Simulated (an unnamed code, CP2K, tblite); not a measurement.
## Running Janus WSSe, 2 layers (53 atoms) with CP2K

Aim: run Janus WSSe, 2 layers (53 atoms) in CP2K and see how near its forces come to a plane-wave reference.

Main program and level: CP2K 2026.2; the method is named at each step.

### 1. The starting structure

The cell holds 53 atoms: 18 W, 17 S and 18 Se. Cell: a = 9.467 Å, b = 9.467 Å, c = 23.650 Å, α = 90.0°, β = 90.0°, γ = 120.0°. It derives from WSeS (Janus WSSe). 2 layers of Janus WSSe (a = 3.22 Å), 3 x 3 cells, biaxial strain -2 %, every second layer slid by 0.000 of a1 + 2 a2; facing planes 3.19 Å apart; 14 Å of vacuum; 1 S removed at random; displaced by a Gaussian of 0.02 Å. Then every atom was moved at random, 0.05 Å r.m.s. a Cartesian component. Regions: layer 1, 27 atoms (9 W, 9 S and 9 Se); layer 2, 26 atoms (9 W, 8 S and 9 Se). Vacuum lies along c.

The yardstick, on the same geometry:

```
method                                           : Kohn-Sham DFT, PBE, PAW, plane waves (unnamed code); cutoff 420 eV, Γ point, fermi-dirac smearing of 0.05 eV; PAW set soft_2
r.m.s. force component                           : 1.417 eV/Å
longest force                                    : 5.261 eV/Å
gap (highest filled to lowest empty level) : 0.9803 eV
SCF cycles                                       : 13
time                                             : 39 s on 4 threads of Arm Neoverse V1, shared host
CPU time                                         : 2.4 min
```

### 2. PBE, DZVP-MOLOPT-SR, 600/60 Ry, diagonalisation

Method: Kohn-Sham DFT, PBE, GTH-PBE pseudopotentials, Gaussian and plane waves, DZVP-MOLOPT-SR-GTH, diagonalisation.

input.inp

```
&GLOBAL
  PROJECT cell
  RUN_TYPE ENERGY_FORCE
  PRINT_LEVEL LOW
&END GLOBAL
&FORCE_EVAL
  METHOD QS
  &DFT
    BASIS_SET_FILE_NAME BASIS_MOLOPT
    POTENTIAL_FILE_NAME GTH_POTENTIALS
    &MGRID
      CUTOFF 600
      REL_CUTOFF 60
      NGRIDS 5
    &END MGRID
    &QS
      EPS_DEFAULT 1.0E-12
    &END QS
    &SCF
      SCF_GUESS ATOMIC
      EPS_SCF 1.0E-06
      MAX_SCF 200
      ADDED_MOS 36
      &DIAGONALIZATION
        ALGORITHM STANDARD
      &END DIAGONALIZATION
      &SMEAR ON
        METHOD FERMI_DIRAC
        ELECTRONIC_TEMPERATURE [K] 580
      &END SMEAR
      &MIXING
        METHOD BROYDEN_MIXING
        ALPHA 0.15
        NBROYDEN 8
      &END MIXING
      &PRINT
        &RESTART OFF
        &END RESTART
      &END PRINT
    &END SCF
    &XC
      &XC_FUNCTIONAL PBE
      &END XC_FUNCTIONAL
    &END XC
    &PRINT
      &MULLIKEN ON
      &END MULLIKEN
      &HIRSHFELD ON
        SHAPE_FUNCTION DENSITY
      &END HIRSHFELD
      &MO ON
        EIGENVALUES T
        OCCUPATION_NUMBERS T
        MO_INDEX_RANGE 220 243
        &EACH
          QS_SCF 0
        &END EACH
        ADD_LAST NUMERIC
      &END MO
    &END PRINT
  &END DFT
  &SUBSYS
    &CELL
      A 9.46680 0.00000 0.00000
      B -4.73340 8.19849 0.00000
      C 0.00000 0.00000 23.65000
    &END CELL
    &TOPOLOGY
      COORD_FILE_NAME structure.xyz
      COORD_FILE_FORMAT XYZ
    &END TOPOLOGY
    &KIND W
      BASIS_SET DZVP-MOLOPT-SR-GTH-q14
      POTENTIAL GTH-PBE-q14
    &END KIND
    &KIND S
      BASIS_SET DZVP-MOLOPT-SR-GTH-q6
      POTENTIAL GTH-PBE-q6
    &END KIND
    &KIND Se
      BASIS_SET DZVP-MOLOPT-SR-GTH-q6
      POTENTIAL GTH-PBE-q6
    &END KIND
  &END SUBSYS
  &PRINT
    &FORCES ON
    &END FORCES
  &END PRINT
&END FORCE_EVAL
```

structure.xyz

```xyz
53

W -0.05112 1.84778 8.76067
S 1.51199 0.90602 10.21514
Se 1.54422 0.82969 6.92377
W -1.63364 4.54811 8.68523
S 0.03583 3.65235 10.22011
Se -0.09330 3.60381 6.97107
W -3.07529 7.17433 8.67600
S -1.73844 6.31866 10.21443
Se -1.44444 6.29775 7.01861
W 3.14326 1.83023 8.66465
S 4.74651 0.92077 10.20829
Se 4.70765 0.95775 6.96942
W 1.64509 4.54942 8.79354
S 3.25033 3.62488 10.14892
Se 3.11860 3.55232 7.05527
W -0.01799 7.31223 8.65424
S 1.55274 6.39007 10.18937
Se 1.53230 6.38498 6.98479
W 6.29892 1.82039 8.69350
S 7.88130 0.87625 10.23335
Se 7.87448 0.93463 7.02405
W 4.75352 4.61452 8.70556
S 6.42734 3.64825 10.21065
Se 6.31383 3.56331 7.09453
W 3.19912 7.26337 8.71597
S 4.73515 6.36867 10.15862
Se 4.63618 6.31054 7.01246
W 0.09405 1.81244 15.09721
S 1.60571 0.98029 16.57416
Se 1.60249 0.92668 13.39134
W -1.57755 4.47326 15.16840
S -0.06518 3.67678 16.60277
Se 0.01827 3.65472 13.43273
W -3.14847 7.39094 15.15468
Se -1.64893 6.37269 13.30951
W 3.07231 1.80637 15.13458
S 4.66888 0.92504 16.59402
Se 4.79924 1.01161 13.42279
W 1.63151 4.53688 15.05866
S 3.16158 3.55216 16.57321
Se 3.04926 3.68784 13.43225
W 0.03777 7.32732 15.07617
S 1.51715 6.36744 16.69028
Se 1.53523 6.31677 13.46347
W 6.36614 1.82597 15.16651
S 7.87325 0.83461 16.64629
Se 7.87477 0.84494 13.41877
W 4.76710 4.55967 15.12063
S 6.35175 3.71244 16.72433
Se 6.31331 3.56060 13.49516
W 3.21975 7.33142 15.16982
S 4.72289 6.39564 16.74869
Se 4.78320 6.40253 13.44692
```

Run with:

```console
$ OMP_NUM_THREADS=2 cp2k.psmp -i input.inp > output.txt
```

Numbers of over 12 decimals in the logs are rounded to 6 here.

What it wrote:

```text
CP2K| version string:                                       CP2K version 2026.2
 CP2K| Input file name                                                 input.inp
 GLOBAL| Basis set file name                                        BASIS_MOLOPT
 GLOBAL| Potential file name                                      GTH_POTENTIALS
 GLOBAL| Run type                                                   ENERGY_FORCE
 GLOBAL| Total number of message passing processes                             1
 GLOBAL| Number of threads for this process                                    2
 TOTAL NUMBERS AND MAXIMUM NUMBERS
  Total number of            - Atomic kinds:                                   3
                             - Atoms:                                         53
                             - Shell sets:                                    53
                             - Shells:                                       319
                             - Primitive Cartesian functions:                248
                             - Cartesian basis functions:                   1048
                             - Spherical basis functions:                    923
  Maximum angular momentum of- Orbital basis functions:                        3
                             - Local part of the GTH pseudopotential:          2
                             - Non-local part of the GTH pseudopotential:      4
 SCF PARAMETERS         Density guess:                                    ATOMIC
                        max_scf:                                             200
                        eps_scf:                                        1.00E-06
                        added MOs                                        36    0
                        Mixing method:                            BROYDEN_MIXING
                                                charge density mixing in g-space
                        Smear method:                                FERMI_DIRAC
                        Electronic temperature [K]:                        580.0
                        Electronic temperature [a.u.]:                  1.84E-03
                        Accuracy threshold:                             1.00E-10
 Extrapolation method: initial_guess
 Number of electrons:                                                        462
 Number of occupied orbitals:                                                231
 Number of molecular orbitals:                                               267
 Number of orbital functions:                                                923
 Number of independent orbital functions:                                    923
 SCF WAVEFUNCTION OPTIMIZATION
  Step     Update method      Convergence         Total energy    Change
     1 NoMix/Diag. 0.15E+00     1.49743740     -1584.3896207440 -1.58E+03
     2 Broy./Diag. 0.15E+00     0.03315714     -1576.7117908959  7.68E+00
     3 Broy./Diag. 0.15E+00     0.06767082     -1573.8766846682  2.84E+00
     4 Broy./Diag. 0.15E+00     0.02658312     -1571.9573860538  1.92E+00
[...]
37 Broy./Diag. 0.15E+00     0.00000109     -1572.6756419605  1.08E-06
    38 Broy./Diag. 0.15E+00     0.00000082     -1572.6756440418 -2.08E-06
  *** SCF run converged in    38 steps ***
  Electronic density on regular grids:       -462.0000000000        0.0000000000
  Core density on regular grids:              461.9999999994       -0.0000000006
  Total charge density on r-space grids:       -0.0000000006
  Total charge density g-space grids:          -0.0000000006
  Overlap energy of the core charge distribution:               5.81461e-07
  Self energy of the core charge distribution:              -2612.498041
  Core Hamiltonian energy:                                    577.502037
  Hartree energy:                                             679.168648
  Exchange-correlation energy:                               -216.848279
  Electronic entropic energy:                                  -9.95465e-06
  Fermi energy:                                                 0.115091
  Total energy:                                             -1572.675644
  Total energy (extrapolated to T->0):                      -1572.675639
 MO| EIGENVALUES AND OCCUPATION NUMBERS
 MO|
 MO|  Index      Eigenvalue [a.u.]        Eigenvalue [eV]             Occupation
 MO|    220               0.045940               1.250084               2.000000
 MO|    221               0.047158               1.283227               2.000000
 MO|    222               0.052308               1.423370               2.000000
[...]
MO|    242               0.158263               4.306554               0.000000
 MO|    243               0.162460               4.420750               0.000000
 MO| Sum:                                                             462.000000
 MO| E(Fermi):            0.115091 a.u.          3.131773 eV
 !-----------------------------------------------------------------------------!
                     Mulliken Population Analysis
 #  Atom  Element  Kind  Atomic population                           Net charge
       1     W        1         14.581941                             -0.581941
       2     S        2          5.589626                              0.410374
       3     Se       3          5.918810                              0.081190
[...]
52     S        2          5.636760                              0.363240
      53     Se       3          5.909388                              0.090612
 # Total charge                            462.000000                  0.000000
 !-----------------------------------------------------------------------------!
 !-----------------------------------------------------------------------------!
                           Hirshfeld Charges
  #Atom  Element  Kind  Ref Charge     Population                    Net charge
      1       W      1      14.000         13.907                         0.093
      2       S      2       6.000          6.069                        -0.069
      3       Se     3       6.000          6.021                        -0.021
[...]
52       S      2       6.000          6.072                        -0.072
     53       Se     3       6.000          6.020                        -0.020
  Total Charge                                                            0.000
 !-----------------------------------------------------------------------------!
 ENERGY| Total FORCE_EVAL ( QS ) energy [hartree]          -1572.675598
 FORCES| Atomic forces [hartree/bohr]
 FORCES|   Atom     x               y               z               |f|
 FORCES|      1  1.88918409E-02 -1.76444374E-02 -3.62356689E-02   4.45112517E-02
 FORCES|      2  2.03225567E-02 -1.11306358E-02 -5.89109773E-03   2.39082078E-02
 FORCES|      3 -3.36589688E-03  9.63032184E-03  1.23325478E-02   1.60051272E-02
[...]
FORCES|     52  1.79254540E-02 -4.27840154E-03 -5.41578540E-03   1.92082627E-02
 FORCES|     53 -1.83744576E-03  2.14756012E-03 -4.39460727E-03   5.22501621E-03
 FORCES| Sum     2.59166931E-06  2.41248780E-06  5.22181294E-07
 FORCES| Total atomic force                                       3.57903905E-06
```

Banners, paths, timers and routine set-up lines are dropped from the logs unmarked, and long logs keep their key lines alone; longer cuts are marked.

Numbers from this run, and their distance from the reference:

* r.m.s. force component: 1.421 eV/Å
* r.m.s. difference of force components: 67.81 meV/Å
* longest difference of force vectors: 222 meV/Å
* force difference over r.m.s. force: 4.785 %
* slope of forces against the reference's: 1.002
* correlation of force components: 0.9989
* gap (highest filled to lowest empty level): 0.9459 eV
* gap difference: -0.0344 eV

Length of the force difference by element (eV/Å):

| element | atoms | mean | most |
| --- | --- | --- | --- |
| S | 17 | 0.094 | 0.13 |
| Se | 18 | 0.071 | 0.10 |
| W | 18 | 0.15 | 0.22 |

Levels nearest the highest filled one (eV from it): -1.43, -1.40, -1.26, -1.21, -1.16, -1.08, -0.92, -0.80, -0.33, -0.24, -0.15, 0.00, 0.95, 0.96, 0.97, 1.06, 1.25, 1.30, 1.37, 1.40, 1.48, 1.54, 1.63, 1.74.

The surroundings of S40, picked at random, nearest first, numbered as they follow in the input and with coordinates relative to it.

| atom | x | y | z | distance (Å) | bonds | Hirshfeld charge (e) | Fx | Fy | Fz (eV/Å) |
| --- | --- | --- | --- | --- | --- | --- | --- | --- | --- |
| S40 | 0.00 | 0.00 | 0.00 | 0.00 | 3 | -0.07 | 0.10 | 1.67 | 1.91 |
| W36 | -0.09 | -1.75 | -1.44 | 2.26 | 6 | 0.07 | 3.03 | -0.06 | -2.75 |
| W39 | -1.53 | 0.98 | -1.51 | 2.37 | 6 | 0.07 | -3.28 | 1.19 | 4.14 |
| W48 | 1.61 | 1.01 | -1.45 | 2.39 | 6 | 0.08 | -0.04 | 0.57 | 1.12 |
| S29 | -1.56 | -2.57 | 0.00 | 3.01 | 3 | -0.07 | -0.59 | -0.78 | 4.07 |
| S37 | 1.51 | -2.63 | 0.02 | 3.03 | 3 | -0.08 | 0.54 | -0.41 | 1.41 |
| Se41 | -0.11 | 0.14 | -3.14 | 3.15 | 3 | -0.02 | 2.53 | -1.01 | -1.81 |
| S49 | 3.19 | 0.16 | 0.15 | 3.20 | 3 | -0.06 | -0.60 | -0.55 | 0.40 |
| S32 | -3.23 | 0.12 | 0.03 | 3.23 | 3 | -0.07 | 2.15 | -0.58 | 1.67 |
| S52 | 1.56 | 2.84 | 0.18 | 3.25 | 3 | -0.07 | 0.92 | -0.22 | -0.28 |
| S43 | -1.64 | 2.82 | 0.12 | 3.26 | 3 | -0.07 | 0.46 | 0.02 | -0.34 |

Forces lie 4.8 % from the reference's.

### 3. PBE+D3(BJ), DZVP-MOLOPT-SR, 600/60 Ry, diagonalisation

Method: Kohn-Sham DFT, PBE+D3(BJ), GTH-PBE pseudopotentials, Gaussian and plane waves, DZVP-MOLOPT-SR-GTH, diagonalisation.

input.inp: that of step 2 with these lines changed.

```diff
@@ -43,2 +43,10 @@
       &END XC_FUNCTIONAL
+      &VDW_POTENTIAL
+        POTENTIAL_TYPE PAIR_POTENTIAL
+        &PAIR_POTENTIAL
+          TYPE DFTD3(BJ)
+          PARAMETER_FILE_NAME dftd3.dat
+          REFERENCE_FUNCTIONAL PBE
+        &END PAIR_POTENTIAL
+      &END VDW_POTENTIAL
     &END XC
```

structure.xyz is that of step 2.

What it wrote:

```text
CP2K| version string:                                       CP2K version 2026.2
 CP2K| Input file name                                                 input.inp
 GLOBAL| Basis set file name                                        BASIS_MOLOPT
 GLOBAL| Potential file name                                      GTH_POTENTIALS
 GLOBAL| Run type                                                   ENERGY_FORCE
 GLOBAL| Total number of message passing processes                             1
 GLOBAL| Number of threads for this process                                    2
[... lines left out ...]
                        Smear method:                                FERMI_DIRAC
[... lines left out ...]
 Number of electrons:                                                        462
[... lines left out ...]
  Step     Update method    Convergence         Total energy    Change
[... lines left out ...]
  *** SCF run converged in    38 steps ***
[... lines left out ...]
  Fermi energy:                                                 0.115091
  Total energy:                                             -1573.441181
  Total energy (extrapolated to T->0):                      -1573.441176
[... lines left out ...]
 MO| E(Fermi):            0.115091 a.u.          3.131773 eV
[... lines left out ...]
                           Hirshfeld Charges
  #Atom  Element  Kind  Ref Charge     Population                    Net charge
      1       W      1      14.000         13.907                         0.093
      2       S      2       6.000          6.069                        -0.069
      3       Se     3       6.000          6.021                        -0.021
[...]
52       S      2       6.000          6.072                        -0.072
     53       Se     3       6.000          6.020                        -0.020
  Total Charge                                                            0.000
 !-----------------------------------------------------------------------------!
 ENERGY| Total FORCE_EVAL ( QS ) energy [hartree]          -1573.441135
 FORCES| Atomic forces [hartree/bohr]
 FORCES|   Atom     x               y               z               |f|
 FORCES|      1  1.88840239E-02 -1.76356189E-02 -3.47434793E-02   4.32981612E-02
 FORCES|      2  2.03352753E-02 -1.11277317E-02 -5.70605371E-03   2.38727645E-02
 FORCES|      3 -3.38179109E-03  9.59434070E-03  1.49391021E-02   1.80738666E-02
[...]
FORCES|     52  1.77369952E-02 -4.28744491E-03 -7.78457931E-03   1.98389228E-02
 FORCES|     53 -2.00206650E-03  2.13446836E-03 -5.08529114E-03   5.86723201E-03
 FORCES| Sum     2.59166923E-06  2.41248784E-06  5.22181202E-07
 FORCES| Total atomic force                                       3.57903900E-06
```

Hardware: 2 threads.

Compared with the plane-wave run:

```
r.m.s. force component                           : 1.411 eV/Å
r.m.s. difference of force components            : 87.14 meV/Å
longest difference of force vectors              : 298.8 meV/Å
force difference over r.m.s. force               : 6.149 %
slope of forces against the reference's          : 0.9937
correlation of force components                  : 0.9981
gap (highest filled to lowest empty level) : 0.9459 eV
gap difference                                   : -0.0344 eV
```

Against the first run (4.8 %), the force difference from the reference is 6.1 %; the model has changed, so this is no error of the program alone.

[end of part 1 of 3]

[Also dropped from logs without a mark: logging warnings of Python, and SIESTA's first energy breakdown and zero terms.]

[Logs are printed without paths, hosts, clocks, repeated set-up lines and the standing remarks that a program may print on its own settings, such as how far it seeks lower states.]

[Hosts, paths, dates, database ids (printed as entryN), source tags and the programs' standing remarks are cut or masked in the printed files.]
